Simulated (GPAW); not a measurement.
Records of electronic-structure calculations.

**A carbon nanotube (4, 4); one C replaced by Al: transmission at several levels**

The cell holds 192 atoms: 191 C and 1 Al. Its edges and angles: a = 13.424 Å, b = 13.424 Å, c = 29.514 Å, α = 90.0°, β = 90.0°, γ = 90.0°. Regions: left lead, 80 atoms (80 C); channel, 32 atoms (31 C and 1 Al); right lead, 80 atoms (80 C). Vacuum lies along a and b. The structure is stacked along c, and the current runs across the ab planes.

- method: GPAW LCAO, PAW setups; Landauer transmission from Green's functions with principal layers (ASE), zero bias (and 1 further level or step)
- program: GPAW 26.7.0
- settings of one run: szp(dzp) basis, PBE, grid spacing 0.2 Å, smearing width 0.1 eV, energies (-2, 2, 0.05) eV, broadening 0.0001 eV, 1×1×3 SCF mesh, 15 k-points along the leads, period 7.37854 Å, temperature 300 K, bias (0.1, 0.2, 0.5, 1, 1.5, 2) V, repeats 2
- cost: 4 runs, 84 min in all on 1 thread of Intel Xeon Platinum 8488C (Sapphire Rapids), shared host (the runs of this entry)
- notes: The geometry was built from estimated bond lengths and not relaxed, so the numbers describe this model structure. The run had no spin polarisation, so a magnetic state, which chains and small molecules with open shells often have, wasn’t tested. The currents use the zero-bias T(E) throughout, which holds only while the bias is small against the distance to the nearest feature.
- conductance: 1.74 G₀
- transmission at the Fermi level, mean of the spins: 1.74
- thermopower: -2.03 μV/K

In the szp basis the junction conducts 1.74 G₀ at 300 K, with T = 1.74 a spin at the Fermi level; the sz basis reaches that conductance within 10 %. At the Fermi level two eigenchannels carry the current (1.00 and 0.74).

[Hosts, paths, dates, database ids (printed as entryN), source tags and the programs' standing remarks are cut or masked in the printed files.]
